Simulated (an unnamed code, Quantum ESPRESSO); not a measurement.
# NaTaTe3 (Pm-3m): zone-centre phonons, part 2 of 3

Aim: the zone-centre modes of NaTaTe3 (Pm-3m).

Quantum ESPRESSO 8.0 development, patched; DFT LDA, scalar-relativistic, plane waves, PseudoDojo norm-conserving pseudopotentials.

So far. Step 2 (A probe with smearing): No gap opens on this mesh, so smearing is kept; the start stands at -4.1 GPa. Step 4 (Self-consistent run for the response): The cell stands at 0.0060 GPa, close enough for phonons. The relaxed cell has a = 5.387 Å (conventional setting).

The structure was built from a prototype and need not be the compound's stable phase.

### Step 5. Linear response at Γ

At q = 0 one unit cell holds all displacements; symmetry groups them into irreducible representations that are solved one by one. With smeared occupations no response to a homogeneous field can be asked.

Input file ph.in:

```
phonons
&inputph
   prefix = 'x'
   outdir = './tmp'
   fildyn = 'g.dyn'
   tr2_ph = 1.0d-18
   alpha_mix(1) = 0.4
   nmix_ph = 8
/
0.000000000000 0.000000000000 0.000000000000
```

Started as:

```bash
OMP_NUM_THREADS=1 mpirun -n 4 ph.x -nk 4 -in ph.in > ph.out
```

The log of the run:

```text
[banners, grids, parts of the stress and lines that vanish by symmetry left out]
[banner, memory and clock lines left out]
Program PHONON v.8.0dev

     Dynamical matrices for q-points given in input
     (   1q-points):
       N         xq(1)         xq(2)         xq(3)
       1   0.000000000   0.000000000   0.000000000

     ./tmp/x.save/

     IMPORTANT: XC functional enforced from input :
     Exchange-correlation= PW
                           (   1   4   0   0   0   0   0)
     Any further DFT definition will be discarded
     Please, verify this is what you really want

     G-vector sticks info

     Reading collected, re-writing distributed wavefunctions in ./tmp/

     Number and degeneracy of irreps per q-point
       N         xq(1)         xq(2)         xq(3)   N irreps
       1   0.000000000   0.000000000   0.000000000       5
        3   3   3   3   3

     Calculation of q =    0.0000000   0.0000000   0.0000000

     phonons

     bravais-lattice index     =            1
     lattice parameter (alat)  =      10.1795  a.u.
     unit-cell volume          =    1054.8119 (a.u.)^3
     number of atoms/cell      =            5
     number of atomic types    =            3
     kinetic-energy cut-off    =      88.0000  Ry
     charge density cut-off    =     352.0000  Ry
     convergence threshold     =      1.0E-18
     beta                      =       0.4000
     number of iterations used =            8
     Exchange-correlation= PW
                           (   1   4   0   0   0   0   0)

     celldm(1)=   10.17947  celldm(2)=    0.00000  celldm(3)=    0.00000
     celldm(4)=    0.00000  celldm(5)=    0.00000  celldm(6)=    0.00000

     crystal axes: (cart. coord. in units of alat)
               a(1) = (  1.0000  0.0000  0.0000 )
               a(2) = (  0.0000  1.0000  0.0000 )
               a(3) = (  0.0000  0.0000  1.0000 )

     reciprocal axes: (cart. coord. in units 2 pi/alat)
               b(1) = (  1.0000  0.0000  0.0000 )
               b(2) = (  0.0000  1.0000  0.0000 )
               b(3) = (  0.0000  0.0000  1.0000 )

     Atoms inside the unit cell:

     Cartesian axes

     site n.  atom      mass           positions (alat units)
        1  Na     22.9898   tau(    1) = (    0.00000    0.00000    0.00000  )
        2  Ta    180.9479   tau(    2) = (    0.50000    0.50000    0.50000  )
        3  Te    127.6000   tau(    3) = (    0.50000    0.50000    0.00000  )
        4  Te    127.6000   tau(    4) = (    0.50000    0.00000    0.50000  )
        5  Te    127.6000   tau(    5) = (    0.00000    0.50000    0.50000  )

     Computing dynamical matrix for
                    q = (   0.0000000   0.0000000   0.0000000 )

     49 Sym.Ops. (with q -> -q+G )

     G cutoff =  923.9170  ( 117617 G-vectors)     FFT grid: ( 64, 64, 64)

     number of k points=    20  Marzari-Vanderbilt smearing, width (Ry)=  0.0200
                       cart. coord. in units 2pi/alat
        k(    1) = (   0.0000000   0.0000000   0.0000000), wk =   0.0092593
        k(    2) = (   0.0000000   0.0000000   0.1666667), wk =   0.0555556
        k(    3) = (   0.0000000   0.0000000   0.3333333), wk =   0.0555556
        [... further k-points left out ...]

     PseudoPot. # 1 for Na read from file:
     ./pseudo/Na.upf
     Pseudo is Norm-conserving, Zval =  9.0
     Using radial grid of 1968 points,  4 beta functions with:
                l(1) =   0
                l(2) =   0
                l(3) =   1
                l(4) =   1

     PseudoPot. # 2 for Ta read from file:
     ./pseudo/Ta.upf
     Pseudo is Norm-conserving + core correction, Zval = 13.0
     Using radial grid of 1432 points,  8 beta functions with:
                l(1) =   0
                l(2) =   0
                l(3) =   1
                l(4) =   1
                l(5) =   2
                l(6) =   2
                l(7) =   3
                l(8) =   3

     PseudoPot. # 3 for Te read from file:
     ./pseudo/Te.upf
     Pseudo is Norm-conserving + core correction, Zval = 16.0
     Using radial grid of 1278 points,  6 beta functions with:
                l(1) =   0
                l(2) =   0
                l(3) =   1
                l(4) =   1
                l(5) =   2
                l(6) =   2

     Mode symmetry, O_h (m-3m)  point group:

     Atomic displacements:
     There are    5 irreducible representations

     Representation     1      3 modes -  To be done

     Representation     2      3 modes -  To be done

     Representation     3      3 modes -  To be done

     Representation     4      3 modes -  To be done

     Representation     5      3 modes -  To be done

     Alpha used in Ewald sum =   2.8000

     Representation #   1 modes #   1   2   3

     Self-consistent Calculation

     The passes end when |ddv_scf|^2 is under  2.1E-20 (on this mesh; tr2_ph alone asks  1.0E-18)
      iter #   1   av.it.:   8.2
      thresh= 1.000E-02 alpha_mix =  0.400 |ddv_scf|^2 =  7.117E-07
      iter #   2   av.it.:  15.2
      thresh= 8.436E-05 alpha_mix =  0.400 |ddv_scf|^2 =  4.126E-08
      iter #   3   av.it.:  15.2
      thresh= 2.031E-05 alpha_mix =  0.400 |ddv_scf|^2 =  8.452E-10
      iter #   4   av.it.:  15.6
      thresh= 2.907E-06 alpha_mix =  0.400 |ddv_scf|^2 =  7.167E-11
      iter #   5   av.it.:  15.9
      thresh= 8.466E-07 alpha_mix =  0.400 |ddv_scf|^2 =  5.553E-12
      iter #   6   av.it.:  15.9
      thresh= 2.356E-07 alpha_mix =  0.400 |ddv_scf|^2 =  6.174E-14
      iter #   7   av.it.:  16.1
      thresh= 2.485E-08 alpha_mix =  0.400 |ddv_scf|^2 =  2.809E-15
      iter #   8   av.it.:  16.2
      thresh= 5.300E-09 alpha_mix =  0.400 |ddv_scf|^2 =  1.462E-16
      iter #   9   av.it.:  16.4
      thresh= 1.209E-09 alpha_mix =  0.400 |ddv_scf|^2 =  4.382E-18
      iter #  10   av.it.:  16.0
      thresh= 2.093E-10 alpha_mix =  0.400 |ddv_scf|^2 =  7.127E-20
      iter #  11   av.it.:  16.0
      thresh= 2.670E-11 alpha_mix =  0.400 |ddv_scf|^2 =  1.283E-20

     End of self-consistent calculation

     Convergence has been achieved

     Representation #   2 modes #   4   5   6

     Self-consistent Calculation

     The passes end when |ddv_scf|^2 is under  2.1E-20 (on this mesh; tr2_ph alone asks  1.0E-18)
      iter #   1   av.it.:   7.1
      thresh= 1.000E-02 alpha_mix =  0.400 |ddv_scf|^2 =  5.236E-07
      iter #   2   av.it.:  14.3
      thresh= 7.236E-05 alpha_mix =  0.400 |ddv_scf|^2 =  3.201E-08
      iter #   3   av.it.:  14.4
      thresh= 1.789E-05 alpha_mix =  0.400 |ddv_scf|^2 =  6.260E-10
[...]
End of self-consistent calculation

     Convergence has been achieved

     Representation #   3 modes #   7   8   9

     Self-consistent Calculation

     The passes end when |ddv_scf|^2 is under  2.1E-20 (on this mesh; tr2_ph alone asks  1.0E-18)
[...]
End of self-consistent calculation

     Convergence has been achieved

     Representation #   4 modes #  10  11  12

     Self-consistent Calculation

     The passes end when |ddv_scf|^2 is under  2.1E-20 (on this mesh; tr2_ph alone asks  1.0E-18)
[...]
End of self-consistent calculation

     Convergence has been achieved

     Representation #   5 modes #  13  14  15

     Self-consistent Calculation

     The passes end when |ddv_scf|^2 is under  2.1E-20 (on this mesh; tr2_ph alone asks  1.0E-18)
[...]
iter #   4   av.it.:  15.4
      thresh= 1.452E-06 alpha_mix =  0.400 |ddv_scf|^2 =  6.158E-13
      iter #   5   av.it.:  14.8
      thresh= 7.847E-08 alpha_mix =  0.400 |ddv_scf|^2 =  1.174E-13
      iter #   6   av.it.:  15.3
      thresh= 3.427E-08 alpha_mix =  0.400 |ddv_scf|^2 =  1.182E-15
      iter #   7   av.it.:  15.7
      thresh= 3.438E-09 alpha_mix =  0.400 |ddv_scf|^2 =  9.892E-18
      iter #   8   av.it.:  15.2
      thresh= 3.145E-10 alpha_mix =  0.400 |ddv_scf|^2 =  1.760E-18
      iter #   9   av.it.:  15.7
      thresh= 1.327E-10 alpha_mix =  0.400 |ddv_scf|^2 =  5.812E-20
      iter #  10   av.it.:  16.0
      thresh= 2.411E-11 alpha_mix =  0.400 |ddv_scf|^2 =  3.870E-22

     End of self-consistent calculation

     Convergence has been achieved

     Number of q in the star =    1
     List of q in the star:
          1   0.000000000   0.000000000   0.000000000

     Diagonalizing the dynamical matrix

     q = (    0.000000000   0.000000000   0.000000000 )

 **************************************************************************
     freq (    1) =      -1.701469 [THz] =     -56.754899 [cm-1]
     freq (    2) =      -1.701469 [THz] =     -56.754899 [cm-1]
     freq (    3) =      -1.701469 [THz] =     -56.754899 [cm-1]
     freq (    4) =      -0.989207 [THz] =     -32.996381 [cm-1]
     freq (    5) =      -0.989207 [THz] =     -32.996381 [cm-1]
     freq (    6) =      -0.989207 [THz] =     -32.996381 [cm-1]
     freq (    7) =      -0.761442 [THz] =     -25.398962 [cm-1]
     freq (    8) =      -0.761442 [THz] =     -25.398962 [cm-1]
     freq (    9) =      -0.761442 [THz] =     -25.398962 [cm-1]
     freq (   10) =       0.117244 [THz] =       3.910836 [cm-1]
     freq (   11) =       0.117244 [THz] =       3.910836 [cm-1]
     freq (   12) =       0.117244 [THz] =       3.910836 [cm-1]
     freq (   13) =       5.695577 [THz] =     189.984009 [cm-1]
     freq (   14) =       5.695577 [THz] =     189.984009 [cm-1]
     freq (   15) =       5.695577 [THz] =     189.984009 [cm-1]
 **************************************************************************

     Mode symmetry, O_h (m-3m)  point group:

     freq (   1-   3) =        -56.8  [cm-1]   --> T_1u G_15  G_4- I
     freq (   4-   6) =        -33.0  [cm-1]   --> T_2u G_25  G_5-
     freq (   7-   9) =        -25.4  [cm-1]   --> T_1u G_15  G_4- I
     freq (  10-  12) =          3.9  [cm-1]   --> T_1u G_15  G_4- I
     freq (  13-  15) =        190.0  [cm-1]   --> T_1u G_15  G_4- I
```

Read from the output:

* largest acoustic frequency at the zone centre before the sum rule: 3.91 cm⁻¹
* highest optical zone-centre mode (no LO-TO term): 190.0 cm⁻¹
* lowest optical zone-centre mode: -56.75 cm⁻¹

The acoustic modes at Γ come out as far as 3.9 cm⁻¹ from zero, where they should vanish, a small numerical error. The lowest optical mode is imaginary, 57i cm⁻¹, an instability at this level and on this k mesh.

### Step 6. Modes with the sum rule

A rigid shift of the crystal must cost nothing, but grids and finite bases break this; the acoustic sum rule is imposed before the matrix is diagonalised again.

Input file dynmat.in:

```
&input
   fildyn = 'g.dyn'
   asr = 'simple'
   fileig = 'dynmat.eig'
/
```

Started as:

```bash
dynmat.x -in dynmat.in > dynmat.out
```

The log of the run:

```text
[banner, memory and clock lines left out]
Program DYNMAT v.8.0dev

     Reading Dynamical Matrix from file g.dyn
     ...Force constants read
     ...epsilon and Z* not read (not found on file)
     A direction for q was not specified:TO-LO splitting will be absent

     Polarizability (A^3 units)
     multiply by 1.000000 for Clausius-Mossotti correction (not under assume_isolated = 'mt')
         0.000000    0.000000    0.000000
         0.000000    0.000000    0.000000
         0.000000    0.000000    0.000000

     IR activities are in (D/A)^2/amu units

# mode   [cm-1]    [THz]      IR
    1    -59.68   -1.7893    0.0000
    2    -59.68   -1.7893    0.0000
    3    -59.68   -1.7893    0.0000
    4    -33.00   -0.9894    0.0000
    5    -33.00   -0.9894    0.0000
    6    -33.00   -0.9894    0.0000
    7    -25.43   -0.7624    0.0000
    8    -25.43   -0.7624    0.0000
    9    -25.43   -0.7624    0.0000
   10     -0.00   -0.0000    0.0000
   11      0.00    0.0000    0.0000
   12      0.00    0.0000    0.0000
   13    189.99    5.6957    0.0000
   14    189.99    5.6957    0.0000
   15    189.99    5.6957    0.0000

[end of the log left out, with the tail of the file of modes that dynmat.x writes under the same name]
```

This step gave:

- lowest optical zone-centre mode: -59.68 cm⁻¹

Unit eigenvectors of the mass-weighted matrix after the sum rule; no LO-TO term. The modes at Γ (shares of kinetic energy by element, %) (negative means imaginary):

```
mode  frequency (cm⁻¹)  Na %  Ta %  Te %
   1             -59.7    96     0     4
   2             -59.7    96     0     4
   3             -59.7    96     0     4
   4             -33.0     0     0   100
   5             -33.0     0     0   100
   6             -33.0     0     0   100
   7             -25.4     0    48    51
   8             -25.4     0    48    51
   9             -25.4     0    48    51
  10               0.0     4    31    65
  11               0.0     4    31    65
  12               0.0     4    31    65
  13             190.0     0    21    79
  14             190.0     0    21    79
  15             190.0     0    21    79
```

Displacements in mode 1 (-59.7 cm⁻¹), the largest set to 1:
```
Na1  0.00 -0.02  1.00
Ta2  0.00  0.00 -0.02
Te3  0.00  0.00 -0.04
Te4  0.00  0.00 -0.05
Te5  0.00  0.00 -0.05
```

Displacements in mode 4 (-33.0 cm⁻¹), the largest set to 1:
```
Na1  0.00  0.00  0.00
Ta2  0.00  0.00  0.00
Te3 -0.03  0.80  0.00
Te4  0.03  0.00  1.00
Te5  0.00 -0.80 -1.00
```

The rule also moves an optical mode by 2.9 cm⁻¹.

### Step 7. Sum rules set otherwise (asr crystal)

The rule can be imposed in more than one way; the choices should agree where the raw error is small.

Input file dynmat.in:

```
&input
   fildyn = 'g.dyn'
   asr = 'crystal'
   fileig = 'dynmat.eig'
/
```

Started as:

```bash
dynmat.x -in dynmat.in > dynmat.out
```

The log of the run:

```text
[banner, memory and clock lines left out]
Program DYNMAT v.8.0dev

     Reading Dynamical Matrix from file g.dyn
     ...Force constants read
     ...epsilon and Z* not read (not found on file)
     Acoustic Sum Rule: || Z*(ASR) - Z*(orig)|| =    0.000000E+00
     Acoustic Sum Rule: ||dyn(ASR) - dyn(orig)||=    6.497113E-04
     A direction for q was not specified:TO-LO splitting will be absent

     Polarizability (A^3 units)
     multiply by 1.000000 for Clausius-Mossotti correction (not under assume_isolated = 'mt')
         0.000000    0.000000    0.000000
         0.000000    0.000000    0.000000
         0.000000    0.000000    0.000000

     IR activities are in (D/A)^2/amu units

# mode   [cm-1]    [THz]      IR
    1    -57.65   -1.7284    0.0000
    2    -57.65   -1.7284    0.0000
    3    -57.65   -1.7284    0.0000
    4    -33.00   -0.9892    0.0000
    5    -33.00   -0.9892    0.0000
    6    -33.00   -0.9892    0.0000
    7    -25.43   -0.7623    0.0000
    8    -25.43   -0.7623    0.0000
    9    -25.43   -0.7623    0.0000
   10      0.00    0.0000    0.0000
   11      0.00    0.0000    0.0000
   12      0.00    0.0000    0.0000
   13    189.98    5.6956    0.0000
   14    189.98    5.6956    0.0000
   15    189.98    5.6956    0.0000

[end of the log left out, with the tail of the file of modes that dynmat.x writes under the same name]
```

This step gave:

| Property | Result |
| --- | --- |
| lowest optical zone-centre mode | -57.65 cm⁻¹ |

Zone-centre frequencies as printed; negative means imaginary. Modes:

```csv
mode,frequency (cm⁻¹)
1,-57.65
2,-57.65
3,-57.65
4,-33
5,-33
6,-33
7,-25.43
8,-25.43
9,-25.43
10,0
11,0
12,0
13,190
14,190
15,190
```

Against the first rule no mode moves by more than 2.1 cm⁻¹.

### Step 8. Sum rules set otherwise: a sum rule for molecules or wires on a crystal

This rule also removes rotations, which suits wires and not a crystal; it is tried to see the harm.

Input file dynmat.in:

```
&input
   fildyn = 'g.dyn'
   asr = 'one-dim'
   fileig = 'dynmat.eig'
/
```

Started as:

```bash
dynmat.x -in dynmat.in > dynmat.out
```

The log of the run:

```text
[banner, memory and clock lines left out]
Program DYNMAT v.8.0dev

     Reading Dynamical Matrix from file g.dyn
     ...Force constants read
     ...epsilon and Z* not read (not found on file)
asr rotation axis in 1D system=    3
     Acoustic Sum Rule: || Z*(ASR) - Z*(orig)|| =    0.000000E+00
     Acoustic Sum Rule: ||dyn(ASR) - dyn(orig)||=    7.542607E-02
     A direction for q was not specified:TO-LO splitting will be absent

     Polarizability (A^3 units)
     multiply by 1.000000 for Clausius-Mossotti correction (not under assume_isolated = 'mt')
         0.000000    0.000000    0.000000
         0.000000    0.000000    0.000000
         0.000000    0.000000    0.000000

     IR activities are in (D/A)^2/amu units

# mode   [cm-1]    [THz]      IR
    1    -57.65   -1.7284    0.0000
    2    -57.65   -1.7284    0.0000
    3    -52.00   -1.5589    0.0000
    4    -33.00   -0.9892    0.0000
    5    -33.00   -0.9892    0.0000
    6    -27.73   -0.8313    0.0000
    7    -25.43   -0.7623    0.0000
    8    -25.43   -0.7623    0.0000
    9     -0.00   -0.0000    0.0000
   10      0.00    0.0000    0.0000
   11      0.00    0.0000    0.0000
   12      0.00    0.0000    0.0000
   13    189.15    5.6706    0.0000
   14    189.98    5.6956    0.0000
   15    189.98    5.6956    0.0000

      -0.831269 [THz] =     -27.728146 [cm-1]
[end of the log left out, with the tail of the file of modes that dynmat.x writes under the same name]
```

The program raised no error, yet the settings are not those of a careful run.

The fault: a sum rule for molecules or wires on a crystal; 1 optical mode is projected out to zero frequency, as if it were a rotation.

For a crystal the rule has to be 'simple' or 'crystal'.

Zone-centre frequencies as printed; negative means imaginary. Modes:

| mode | frequency (cm⁻¹) |
| --- | --- |
| 1 | -57.65 |
| 2 | -57.65 |
| 3 | -52 |
| 4 | -33 |
| 5 | -33 |
| 6 | -27.73 |
| 7 | -25.43 |
| 8 | -25.43 |
| 9 | 0 |
| 10 | 0 |
| 11 | 0 |
| 12 | 0 |
| 13 | 189.2 |
| 14 | 190 |
| 15 | 190 |

(Continued in part 3 of 3.)

[Host names and launcher messages were left out of these logs when they were recorded.]

[Logs are printed without paths, hosts, clocks, repeated set-up lines and the standing remarks that a program may print on its own settings, such as how far it seeks lower states.]

[Hosts, paths, dates, database ids (printed as entryN), source tags and the programs' standing remarks are cut or masked in the printed files.]
